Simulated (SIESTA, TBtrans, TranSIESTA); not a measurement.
# Green-function transport: 4 layers of graphene between Cu(111) leads, 3.2 Å off each face, part 5 of 5

How does 4 layers of graphene between Cu(111) leads, 3.2 Å off each face carry current as the voltage rises? The current runs along the third cell vector; the first and last atoms are layers of the leads.

SIESTA 5.4.2, TranSIESTA 5.4.2 and TBtrans 5.4.2; PBE, numerical atomic orbitals (SZP), PseudoDojo norm-conserving files converted to PSML; Green functions with half-infinite leads (the session's first sound run).

So far. Step 12 (Transmission and current under bias, bias 0.8 V): The current is 0.368 nA for both spins, so I/V is 5.9e-6 G0. TBtrans prints one spin, half of that. Step 13 (The open system under bias, bias 1 V): The open region is not held to a fixed charge; it ends 0.0061 electron under neutrality, which is small. Between means over 1.5 Å inside either lead (below z = 11.6 and above 32.2 Å) the potential energy changes by 99.7 % of the bias.

In doubt: a PseudoDojo file used here is known to give poor structures and forces, which bears on pressures, cells, forces and phonons.

### 15. Transmission and current under bias, bias 1 V

This step: PBE, numerical atomic orbitals (SZP), PseudoDojo norm-conserving files converted to PSML; open system by non-equilibrium Green functions (TBtrans 5.4.2).

TBT.fdf reads:

```
TS.Voltage 1.0 eV
%block TBT.k
  20 0 0 0.0
  0 20 0 0.0
  0 0 1 0.0
%endblock TBT.k
%block TBT.Contour.line
  from -1.02 eV to 1.02 eV
  delta 0.04 eV
  method mid-rule
%endblock TBT.Contour.line
TBT.T.Bulk true
TBT.DOS.Gf true
TBT.T.Eig 0
TBT.Elecs.Eta 0.0001 eV
%include DEV.fdf
```

On the command line:

```bash
$ OMP_NUM_THREADS=1 mpirun -n 4 tbtrans TBT.fdf > main.tbt1.out
```

The program printed:

```text
[set-up: chosen lines alone; mixer, timer, moment and ruler lines and repeats of a warning are left out throughout]
                           *  WELCOME TO TBtrans  *
reinit: Reading from file TBT.fdf
reinit: System Label: DEV
tbt: Number of transport k-points = 202
tbt: Electronic temperature (reference)             =  300.0000 K
tbt: Voltage                                        =    1.0000 Volts
tbt:           >> Electrodes <<
tbt: >> Left
tbt:   Chemical shift                               =    0.500000 eV
[...]
tbt:   Electronic temperature                       =  300.000000 K
tbt:   Electrode self-energy imaginary Eta          =  0.1000E-03 eV
ts:              >> TBtrans contour <<
 Left principal cell is perfect!
 Right principal cell is perfect!
Region (16): [A]-device
  [ 4 -- 19 ]
  [ 1 -- 3 ]
  [ 4 -- 6 ]
  [ 20 -- 22 ]
  [ 17 -- 19 ]
Region (7): [TRI] device region
tbt: [memory] sum of electrode and sparse: 3.994 MB
tbt: Estimated file size of DEV.TBT.nc: 10.111 MB
[...]
Currents (ensure entire Fermi function window):
Left -> Right, V [V] / I [A]:  1.00000     V / 0.233051E-09 A
Left -> Right, V [V] / P [W]:  1.00000     V / -.493541E-10 W
```

Run time: 22 s. Hardware: 4 MPI ranks of Intel Xeon Platinum 8252C at 3.80GHz (Skylake/Cascade Lake), shared host; peak memory 0.22 GiB.

One spin; bias 1 V. Transmission against energy, zero at the mean Fermi level:

energy (eV), log10 transmission and a bar from the least value:
```
   -1.000       -6.2 #
   -0.960       -6.2 #
   -0.880       -6.2 #
   -0.840       -6.2 #
   -0.800       -6.2 #
   -0.720       -6.2 #
   -0.680       -6.2 #
   -0.640       -6.2 #
   -0.560       -6.3 
   -0.520       -6.3 
   -0.440       -6.3 
   -0.400       -6.3 
   -0.360       -6.3 
   -0.280       -6.3 
   -0.240       -6.3 
   -0.200       -6.3 
   -0.120       -6.1 ##
   -0.080       -6.0 ###
   -0.040       -5.9 ####
    0.000       -5.7 #####
    0.040       -5.6 #######
    0.080       -5.4 ########
    0.120       -5.2 ##########
    0.200       -5.0 #############
    0.240       -4.9 #############
    0.280       -4.8 ##############
    0.360       -4.8 ##############
    0.400       -4.8 ##############
    0.440       -4.8 ##############
    0.520       -4.7 ###############
    0.560       -4.7 ###############
    0.640       -4.7 ###############
    0.680       -4.7 ###############
    0.720       -4.7 ###############
    0.800       -4.5 #################
    0.840       -4.4 #################
    0.880       -4.1 ####################
    0.920       -3.5 ###########################
    0.960       -4.1 #####################
    1.000       -3.1 ##############################
```

The current is 0.466 nA for both spins, so I/V is 6.0e-6 G0. TBtrans prints one spin, half of that.

### 16. Side by side

The series side by side:

```csv
bias (V),"current (A, both spins)"
0.2,1.56e-11
0.4,4.34e-11
0.6,1.41e-10
0.8,3.68e-10
1,4.66e-10
```

The runs together. Table of transmission by energy, zero at the mean Fermi level:

```csv
energy (eV),0.2,0.4,0.6,0.8,1
-1.000,6.4e-7,6.6e-7,6.8e-7,6.5e-7,6.5e-7
-0.920,6.2e-7,6.3e-7,6.5e-7,6.5e-7,6.2e-7
-0.840,6.0e-7,6.1e-7,6.2e-7,6.0e-7,6.1e-7
-0.760,5.9e-7,5.8e-7,5.8e-7,5.8e-7,5.9e-7
-0.680,5.8e-7,5.7e-7,5.6e-7,5.7e-7,5.7e-7
-0.600,5.6e-7,5.5e-7,5.6e-7,5.5e-7,5.6e-7
-0.520,5.4e-7,5.5e-7,5.5e-7,5.4e-7,5.3e-7
-0.440,5.5e-7,5.5e-7,5.5e-7,5.3e-7,5.0e-7
-0.360,5.6e-7,5.7e-7,5.6e-7,5.2e-7,5.0e-7
-0.280,5.9e-7,6.0e-7,5.8e-7,5.3e-7,4.9e-7
-0.200,6.3e-7,6.3e-7,6.5e-7,6.1e-7,5.5e-7
-0.120,7.0e-7,7.2e-7,7.7e-7,7.9e-7,8.0e-7
-0.040,8.2e-7,8.9e-7,1.0e-6,1.1e-6,1.3e-6
0.000,9.3e-7,1.0e-6,1.2e-6,1.4e-6,1.8e-6
0.040,1.1e-6,1.2e-6,1.5e-6,1.9e-6,2.6e-6
0.120,1.6e-6,1.8e-6,2.5e-6,3.6e-6,5.8e-6
0.200,3.0e-6,3.2e-6,4.8e-6,8.1e-6,1.1e-5
0.280,6.7e-6,9.5e-6,1.1e-5,1.6e-5,1.5e-5
0.360,1.9e-5,3.7e-5,3.5e-5,2.5e-5,1.6e-5
0.440,8.0e-5,9.9e-5,4.9e-5,2.9e-5,1.5e-5
0.520,3.3e-4,1.1e-4,5.7e-5,2.8e-5,2.0e-5
0.600,5.2e-4,1.3e-4,5.6e-5,3.3e-5,2.0e-5
0.680,8.9e-4,1.6e-4,6.3e-5,3.7e-5,2.0e-5
0.760,7.5e-4,3.1e-4,7.9e-5,4.0e-5,2.6e-5
0.840,0.00168,3.7e-4,1.7e-4,5.5e-5,3.6e-5
0.920,3.7e-4,0.00298,3.0e-4,1.6e-4,3.4e-4
1.000,0.00555,0.0118,0.0114,1.5e-4,7.7e-4
```

### 17. The I-V curve

This step: PBE, numerical atomic orbitals (SZP), PseudoDojo norm-conserving files converted to PSML; open system by non-equilibrium Green functions (SIESTA post-processed).

The currents of all voltages are gathered, beside the estimate that a fixed zero-bias T(E) would give.

The current through one cell, both spins by bias:

| bias (V) | self-consistent (nA) | from the zero-bias transmission (nA) |
| --- | --- | --- |
| 0.000 | 0 | 0 |
| 0.200 | 0.0156 | 0.0148 |
| 0.400 | 0.0434 | 0.0357 |
| 0.600 | 0.141 | 0.0799 |
| 0.800 | 0.368 | 0.261 |
| 1.000 | 0.466 | 2.46 |

### 18. Summary of results

| Property | Result |
| --- | --- |
| conductance, first run | 9.0e-7 G₀ |
| current at 1 V, first run | 0.466 nA |

What this shows: The junction conducts 9.0e-7 G0 at zero bias and carries 0.466 nA at 1 V. The junction passes 1.1e-4 % of what the lead's channels allow, which is tunnelling. At 1 V the self-consistent current is 0.19 times what the zero-bias transmission gives. The slope is steepest between 0.6 and 0.8 V, 15 times the mean slope of the first step. At 1 V, 100 % of the bias drops between the leads' faces. The geometry stands as built, unrelaxed. The transverse mesh and the energy step were not refined, so the conductance is not shown to be converged. TranSIESTA warns that the electrodes have fewer than the 20 k-points along the current that it recommends. The spacings between layers are typed values.

[Logs are printed without paths, hosts, clocks, repeated set-up lines and the standing remarks that a program may print on its own settings, such as how far it seeks lower states.]

[Hosts, paths, dates, database ids (printed as entryN), source tags and the programs' standing remarks are cut or masked in the printed files.]

[The hand estimate by Mott's formula is printed only where it lies within 25 % of the full integral.]
